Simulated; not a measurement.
# One crystal, many levels of theory: Ge7H (hydrogen-terminated (111) film, 14 layers)

Wanted: a ladder of band gaps for Ge7H (hydrogen-terminated (111) film, 14 layers), cheapest first.

Method: density functionals, hybrids and G0W0, plane waves, PAW.

### 1. The starting structure

The cell holds 16 atoms: 14 Ge and 2 H. Its edges and angles: a = 4.001 Å, b = 4.001 Å, c = 70.100 Å, α = 90.0°, β = 90.0°, γ = 120.0°. It derives from Ge. Vacuum lies along c.

Structure file:

```cif
data_structure
_symmetry_space_group_name_H-M 'P 1'
_symmetry_Int_Tables_number 1
_cell_length_a 4.0008
_cell_length_b 4.0008
_cell_length_c 70.1000
_cell_angle_alpha 90.000
_cell_angle_beta 90.000
_cell_angle_gamma 120.000
_cell_volume 971.73
loop_
_atom_site_label
_atom_site_type_symbol
_atom_site_fract_x
_atom_site_fract_y
_atom_site_fract_z
_atom_site_occupancy
Ge1 Ge 0.33333 0.66667 0.35480 1
Ge2 Ge 0.00000 0.00000 0.36596 1
Ge3 Ge 0.00000 0.00000 0.40083 1
Ge4 Ge 0.66667 0.33333 0.41250 1
Ge5 Ge 0.66667 0.33333 0.44749 1
Ge6 Ge 0.33333 0.66667 0.45916 1
Ge7 Ge 0.33333 0.66667 0.49416 1
Ge8 Ge 0.00000 0.00000 0.50584 1
Ge9 Ge 0.00000 0.00000 0.54084 1
Ge10 Ge 0.66667 0.33333 0.55251 1
Ge11 Ge 0.66667 0.33333 0.58750 1
Ge12 Ge 0.33333 0.66667 0.59917 1
Ge13 Ge 0.33333 0.66667 0.63404 1
Ge14 Ge 0.00000 0.00000 0.64520 1
H15 H 0.33333 0.66667 0.33265 1
H16 H 0.00000 0.00000 0.66735 1
```

The structure was relaxed with PBEsol (ions only). The runs that relaxed it are not among those shown. The Coulomb interaction is cut off across the vacuum.

### 2. PBEsol on the 6×6×1 mesh

The cheap functional maps the bands first; the places of the edges decide which points the dearer methods must see.

This step: DFT, PBEsol, plane waves, PAW; PAW set soft_1.

Contents of input.yaml:

```yaml
crystal:
  lattice:
    - [4.000810168, 0.0, 0.0]
    - [-2.000405084, 3.4648032412, 0.0]
    - [0.0, 0.0, 70.1]
  atoms:
    - { symbol: Ge, position: [0.3333333333, 0.6666666667, 0.3548034974] }
    - { symbol: Ge, position: [0.0, 0.0, 0.3659580372] }
    - { symbol: Ge, position: [0.0, 0.0, 0.4008319631] }
    - { symbol: Ge, position: [0.6666666667, 0.3333333333, 0.4125004126] }
    - { symbol: Ge, position: [0.6666666667, 0.3333333333, 0.4474867353] }
    - { symbol: Ge, position: [0.3333333333, 0.6666666667, 0.4591571003] }
    - { symbol: Ge, position: [0.3333333333, 0.6666666667, 0.4941634775] }
    - { symbol: Ge, position: [0.0, 0.0, 0.5058365225] }
    - { symbol: Ge, position: [0.0, 0.0, 0.5408428997] }
    - { symbol: Ge, position: [0.6666666667, 0.3333333333, 0.5525132647] }
    - { symbol: Ge, position: [0.6666666667, 0.3333333333, 0.5874995874] }
    - { symbol: Ge, position: [0.3333333333, 0.6666666667, 0.5991680369] }
    - { symbol: Ge, position: [0.3333333333, 0.6666666667, 0.6340419628] }
    - { symbol: Ge, position: [0.0, 0.0, 0.6451965026] }
    - { symbol: H, position: [0.3333333333, 0.6666666667, 0.3326506623] }
    - { symbol: H, position: [0.0, 0.0, 0.6673493377] }
  periodic: [true, true, false]
kpoints:
  mp_grid: { grid: [6, 6, 1] }
  band_path:
    path:
      - [0, 0, 0]
      - [0.5, 0, 0]
      - [0.3333333333333, 0.3333333333333, 0]
      - [0, 0, 0]
    npoints: 10
hamiltonian:
  xc: pbesol
  pseudopotentials: { kind: paw, paw: { folder: soft_1 }, xc_functional: pbe }
scf:
  occupations: { method: fermi_dirac, width: 0.02 }
  n_extra_bands: 9
output:
  eigenvalues: true
  forces: true
  stress: true
  write_density: true
  write_potential: true
  elf: true
  volumetric_format: npy
```

On the command line:

```console
$ dft run input.yaml --threads 3 --pin off --max-ram 92160MiB --backend cuda --events-out ev --progress --plain --runs-dir out --devices 1 --max-vram 13GiB
```

Numbers of over 12 decimals in the logs are rounded to 6 here.

The log of the run:

```text
scf.n_extra_bands = 9 over 99 filled bands (N_el = 198.0): the run solves 108 bands
GPUs: using 1 of 1 available (devices: 1).
Engine: dft, x86_64-unknown-linux-gnu
Pseudopotentials: kind: paw
Pseudopotential: Ge, paw, valence charge 14, recommended cutoff 420 eV (normal), soft_1/Ge.paw
Pseudopotential: H, paw, valence charge 1, recommended cutoff 420 eV (normal), soft_1/H.paw
Functional definition: PBEsol
  exchange = pbesol_x
  correlation = pbesol_c
device memory: the entry about to start is reckoned to put 7.9 GiB on a device that reports 57.4 GiB free (of which the cap on the GPU budget leaves the run 13.0 GiB)
GPU FFT provider: cuFFT
GPU libraries: cuBLAS 13.8.2, cuFFT 12.4.0, cuSOLVER 12.3.4
Crystal: 16 atoms, lattice volume = 971.728 Å³
Basis set: ecut = 420 eV, 19147 PW (Γ), exchange–correlation on 54×54×960 points (8 copies of the dense FFT grid, shifted against one another)
Bands: 108, of which v1, the nominal top of the filled ones, is band 99 counted from 1 (98 counted from 0)
Symmetry: 12 space group operations
Space group: P-3m1 (ITA 164), of the structure as read, at distance tolerance 9.9e-5 Å
k-points: 7 of 36
Non-local potential: Ge, projectors of the file, l = 0: 2, l = 1: 2, l = 2: 3, l = 3: 1
Non-local potential: H, projectors of the file, l = 0: 2, l = 1: 1
PAW form: soft (Blöchl's): semilocal exchange-correlation on the pseudo side does not see the compensation charge
PAW frozen core: Ge, regenerated for the run's functional, and the local potential with it (the file was generated under x = pbe(κ = 0.804, μ = 0.219515), c = pbe(β = 0.066725))
PAW one-centre angular grid: Ge, 590 points (default); XC on 64 Gauss nodes
PAW one-centre angular grid: H, 110 points (default); XC on 64 Gauss nodes
Initial density: superposition of atomic densities (neutral atoms: chi_scale 0, normalization atom)
Initial wavefunctions: pseudopotential atomic-orbital guess
GPU buffer pool allocated for 349920 grid points (all kernels)
GPU transforms: local potential and band sums: pruned to the plane-wave sphere, on 27×27×480
Functional: x = pbesol(κ = 0.804, μ = 0.123457), c = pbesol(β = 0.046)
iter 1 solved again at ethr=2.28e-3 eV; its pass at ethr=3.10e-3 eV (dr2=4.52e0 eV) is discarded
SCF iter   1: F=—  HF=-59580.562036 eV  |F-HF|=—  |Δ(HF+E_count)|=         —  Δρ=2.37e-2  dr2=4.46e0  ethr=2.28e-3  ⟨swp⟩=1.4  Hψ=4363  notcnv=0
preconditioner: auto → Resta (q_TF=auto, 2.093 Å⁻¹)  ε∞=1.6  [insulator: Δε(μ)=0.318 eV  Ē_g=20.944 eV  σ=0.020 eV  W_gap=1.00  n_scr=184 (ndim 8)  ℏωp=16.8 eV  f_vac=0.644  D(μ)=0.00/eV (n_scr^D=0)  ε∞_Penn≈1.6  vacuum switching on, ρ_ref=3.2e-2 e/Å³]
SCF iter   2: F=—  HF=-59579.806562 eV  |F-HF|=—  |Δ(HF+E_count)|=   7.55e-1  Δρ=1.17e-2  dr2=1.11e0  ethr=2.25e-3  ⟨swp⟩=2.6  Hψ=1004  notcnv=0
SCF iter   3: F=—  HF=-59580.015160 eV  |F-HF|=—  |Δ(HF+E_count)|=   2.09e-1  Δρ=3.83e-3  dr2=5.91e0  ethr=5.59e-4  ⟨swp⟩=4.3  Hψ=1761  notcnv=0  defer=16  recentre
SCF iter   4: F=—  HF=-59579.612762 eV  |F-HF|=—  |Δ(HF+E_count)|=   4.02e-1  Δρ=1.53e-3  dr2=1.11e-1  ethr=5.59e-4  ⟨swp⟩=3.6  Hψ=1244  notcnv=0  defer=17
SCF iter   5: F=—  HF=-59579.605321 eV  |F-HF|=—  |Δ(HF+E_count)|=   7.44e-3  Δρ=9.31e-4  dr2=1.01e-2  ethr=5.62e-5  ⟨swp⟩=3.6  Hψ=1155  notcnv=0  defer=19
SCF iter   6: F=—  HF=-59579.605764 eV  |F-HF|=—  |Δ(HF+E_count)|=   4.43e-4  Δρ=4.02e-4  dr2=1.22e-3  ethr=5.10e-6  ⟨swp⟩=2.9  Hψ=1042  notcnv=0  defer=19
SCF iter   7: F=—  HF=-59579.606133 eV  |F-HF|=—  |Δ(HF+E_count)|=   3.70e-4  Δρ=1.23e-4  dr2=3.33e-4  ethr=6.17e-7  ⟨swp⟩=3.0  Hψ=1193  notcnv=0  defer=19
SCF iter   8: F=—  HF=-59579.605944 eV  |F-HF|=—  |Δ(HF+E_count)|=   1.90e-4  Δρ=3.49e-5  dr2=3.49e-5  ethr=1.68e-7  ⟨swp⟩=2.9  Hψ=1298  notcnv=0  defer=19
SCF iter   9: F=—  HF=-59579.606272 eV  |F-HF|=—  |Δ(HF+E_count)|=   3.29e-4  Δρ=1.43e-5  dr2=1.41e-6  ethr=1.76e-8  ⟨swp⟩=2.4  Hψ=978  notcnv=0  defer=19
SCF iter  10: F=—  HF=-59579.606274 eV  |F-HF|=—  |Δ(HF+E_count)|=   1.45e-6  Δρ=2.19e-6  dr2=3.60e-7  ethr=7.13e-10  ⟨swp⟩=3.6  Hψ=1519  notcnv=0  defer=19
SCF iter  11: F=-59579.606274 eV  HF=-59579.606274 eV  |F-HF|=2.42e-8  |Δ(HF+E_count)|=   1.67e-8  Δρ=7.33e-7  dr2=2.83e-8  ethr=5.05e-11  ⟨swp⟩=21.6  Hψ=7360  notcnv=0
SCF 1 converged in 11 iterations: F = -59579.606274 eV  dr2 = 2.83e-8
  Residual-converged pass: ⟨swp⟩=1.1  Hψ=785  notcnv=0  max |occ|·‖R‖ = 7.1e-9 eV (tolerance 1.0e-8 eV)  dr2=2.83e-8  dr2_onsite=1.01e-8  max |Δocc| = 1.2e-14
[...]
device memory: the entry about to start is reckoned to put 6.2 GiB on a device that reports 64.3 GiB free (of which the cap on the GPU budget leaves the run 13.0 GiB)
NSCF: frozen V_eff on 31 k-points
WARN: The output density's exchange-correlation potential varies sharply where the density is thin. Do not read a vacuum level from v_tot or v_xc, or from such a field of the output density. On a cell that repeats whose density bears no net charge and no dipole along the vacuum's axis use v_es (v_loc + v_h of the components); under efield.dipole_correction with no amplitude use v_es + v_field, which holds any externa [...]
SCF converged after 11 iterations
Free energy (F): -59579.606274 eV
Harris-Foulkes:  -59579.606274 eV  (|F-HF|=2.42e-8)
Internal energy: -59579.606204 eV  (E = F + TS)
E sigma→0 (E₀):  -59579.606239 eV
Entropy (-TS):   -0.000070 eV (-0.004 meV/atom)
Fermi energy:    -4.107754 eV
--- Per-component energies (eV) ---
  E_band       = -4605.958191
  E_kinetic    = 1326.197921
  E_local      = -2558379.360606  (includes V_loc(G=0)·N_el)
  E_nonlocal   = 3076.810618
  E_hartree    = 1277198.419749
  E_xc         = -1011.280255
  E_vxc        = -933.156821  (∫ρ·V_xc dr)
  E_paw        = -27619.452602  (= ΣΔE_a)
  E_vpaw       = -4093.479121  (= ΣTr[D̂ρ^β])
  E_aug_tail   = -0.001516  (compensation charges beyond the density's cutoff)
  E_ewald      = 1245816.209358
  E_core_change = 12.851129  (= ΣΔE_core)
  E_smearing   = -0.000070  (= −TS)
  E_closure    = 0.000000  (closes the sum)
  Σ components = -59579.606274   (vs F -59579.606274, Δ=0.00e0)
--- Forces (eV/Å), atoms counted from 1 ---
  atom   1  Ge     0.00000000     0.00000000     0.00241252
  atom   2  Ge     0.00000000    -0.00000000     0.00379204
  atom   3  Ge     0.00000000     0.00000000    -0.00169350
  atom   4  Ge     0.00000000    -0.00000000    -0.00082610
  atom   5  Ge     0.00000000     0.00000000     0.00163764
  atom   6  Ge     0.00000000    -0.00000000    -0.00452727
  atom   7  Ge     0.00000000     0.00000000     0.00466061
  atom   8  Ge     0.00000000    -0.00000000    -0.00466061
  atom   9  Ge    -0.00000000     0.00000000     0.00452727
  atom  10  Ge     0.00000000    -0.00000000    -0.00163764
  atom  11  Ge     0.00000000     0.00000000     0.00082610
  atom  12  Ge     0.00000000    -0.00000000     0.00169350
  atom  13  Ge    -0.00000000     0.00000000    -0.00379204
  atom  14  Ge     0.00000000    -0.00000000    -0.00241252
  atom  15  H      0.00000000    -0.00000000    -0.00451834
  atom  16  H      0.00000000     0.00000000     0.00451834
  max |Σ_I F_I| component: 4.48e-18 eV/Å
--- 2D stress c σ (N/m, compression-positive) ---
        1.191164       0.000000       0.000000
        0.000000       1.191164       0.000000
        0.000000       0.000000       0.000000
  P = ½ c Tr σ = 1.1912 N/m
--- Band table (eV; the first three rows and the last of 7) ---
  k-point 0: bands = [... 95 lower, -4.4409, -4.4409, -4.2289, -4.2289, -4.0003, -3.9099, -3.8151, -3.7305, ... 5 higher]
  k-point 1: bands = [... 95 lower, -5.1988, -4.9459, -4.8926, -4.6670, -2.9731, -2.5806, -2.5671, -2.4940, ... 5 higher]
  k-point 2: bands = [... 95 lower, -5.9166, -5.6097, -5.5969, -5.3636, -3.4987, -3.4202, -3.1800, -2.9913, ... 5 higher]
  k-point 6: bands = [... 95 lower, -6.8828, -6.6078, -6.6078, -6.6009, -2.5471, -2.5124, -2.5124, -1.8926, ... 5 higher]
```

The job ended after 13 s (1 × NVIDIA H100 80GB HBM3 (shared by 6 runs) with 3 threads of AMD EPYC 7R13 (Zen 3), shared host; peak memory 1.4 GiB).

In the SCF lines HF is the Harris–Foulkes energy and dr2 the Hartree energy of the density residual, in eV; the loop may stop once dr2 is under the threshold and the program's other checks hold. Hψ counts applications of the Hamiltonian.

This step gave:

```
filled bands                    : 99
gap                             : 0.2285 eV
valence top at                  : Γ
conduction bottom at            : Γ
least direct gap                : 0.2285 eV
cell height                     : 70.1 Å
thickness between outer atoms   : 23.46 Å
ionisation potential (top face) : 4.229 eV
electron affinity (top face)    : 4.000 eV
```

The gap is direct, at Γ.

### 3. PBEsol+SOC on the 6×6×1 mesh

Spin-orbit coupling can split or shift the edges; a non-collinear run measures by how much.

This step: DFT, PBEsol with spin-orbit coupling, plane waves, PAW; PAW set soft_1.

Changes to input.yaml since step 2:

```diff
@@ -26,14 +26,13 @@
   band_path:
-    path:
-      - [0, 0, 0]
-      - [0.5, 0, 0]
-      - [0.3333333333333, 0.3333333333333, 0]
-      - [0, 0, 0]
-    npoints: 10
+    path: [[0.0, 0.0, 0.0], [0.5, 0.0, 0.0], [0.3333333333, 0.3333333333, 0.0]]
+    npoints: 1
 hamiltonian:
   xc: pbesol
-  pseudopotentials: { kind: paw, paw: { folder: soft_1 }, xc_functional: pbe }
+  pseudopotentials: { kind: paw_fr, paw: { folder: soft_1 }, xc_functional: pbe }
 scf:
   occupations: { method: fermi_dirac, width: 0.02 }
-  n_extra_bands: 9
+  n_extra_bands: 18
+magnetization:
+  noncollinear: true
+  spin_orbit: true
 output:
@@ -42,5 +41 @@
   stress: true
-  write_density: true
-  write_potential: true
-  elf: true
-  volumetric_format: npy
```

The log of the run:

```text
[...]
GPUs: using 1 of 1 available (devices: 1).
[...]
non-collinear run that drives no moment, with spin-orbit: no starting moment large enough to seed its density (crystal.atoms[].spin), no starting occupations that ask for one, no magnetisation constraint and no magnetic field, so the semilocal B_xc is pinned to zero
[...]
GPU FFT provider: cuFFT
GPU libraries: cuBLAS 13.8.2, cuFFT 12.4.0, cuSOLVER 12.3.4
Crystal: 16 atoms, lattice volume = 971.728 Å³
Basis set: ecut = 420 eV, 19147 PW (Γ), exchange–correlation on 54×54×960 points (8 copies of the dense FFT grid, shifted against one another)
Bands: 216, of which v1, the nominal top of the filled ones, is band 198 counted from 1 (197 counted from 0)
Symmetry: 12 space group operations + 12 with time reversal
[...]
k-points: 7 of 36
[...]
atom  13  Ge     0.00000000     0.00000000    -0.00400851
  atom  14  Ge     0.00000000    -0.00000000    -0.00221997
  atom  15  H      0.00000000    -0.00000000    -0.00278965
  atom  16  H     -0.00000000     0.00000000     0.00278965
  max |Σ_I F_I| component: 1.16e-17 eV/Å
--- 2D stress c σ (N/m, compression-positive) ---
        1.164790       0.000000       0.000000
        0.000000       1.164790       0.000000
        0.000000       0.000000       0.000000
  P = ½ c Tr σ = 1.1648 N/m
--- Band table (eV; the first three rows and the last of 7) ---
  k-point 0: bands = [... 194 lower, -4.3072, -4.3072, -4.1307, -4.1307, -3.9986, -3.9986, -3.9084, -3.9084, ... 14 higher]
  k-point 1: bands = [... 194 lower, -4.8637, -4.8637, -4.6539, -4.6539, -2.9735, -2.9735, -2.5810, -2.5810, ... 14 higher]
  k-point 2: bands = [... 194 lower, -5.5659, -5.5659, -5.3437, -5.3437, -3.4974, -3.4974, -3.4188, -3.4188, ... 14 higher]
  k-point 6: bands = [... 194 lower, -6.6070, -6.6070, -6.6010, -6.6010, -2.5465, -2.5465, -2.5126, -2.5126, ... 14 higher]
[key lines of the parts left out:]
SCF converged after 9 iterations
Magnetization: |M| = 0.0000 μB,  M = (+0.0000, +0.0000, +0.0000) μB
Free energy (F): -59580.924553 eV
Fermi energy:    -4.064777 eV
```

Elapsed: 19 s, on 1 × NVIDIA H100 80GB HBM3 (shared by 6 runs) with 3 threads; peak memory 1.6 GiB; 23 s of CPU time.

This step gave:

```
gap                             : 0.1320 eV
valence top at                  : Γ
conduction bottom at            : Γ
least direct gap                : 0.1320 eV
cell height                     : 70.1 Å
thickness between outer atoms   : 23.46 Å
ionisation potential (top face) : 4.130 eV
electron affinity (top face)    : 3.998 eV
```

The gap stands −0.10 eV against PBEsol.

[end of part 1 of 2]

[Paths, hosts, dates, memory and timing lines, banners, echoed tables and standing remarks are left out of the program output.]

[Logs are printed without paths, hosts, clocks, repeated set-up lines and the standing remarks that a program may print on its own settings, such as how far it seeks lower states.]

[Runs of the session that timed out or met a known fault of the program may be left out.]

[Cells called generated may have been cut or substituted from an entry of the Crystallography Open Database or the Materials Project.]

[Hosts, paths, dates, database ids (printed as entryN), source tags and the programs' standing remarks are cut or masked in the printed files.]
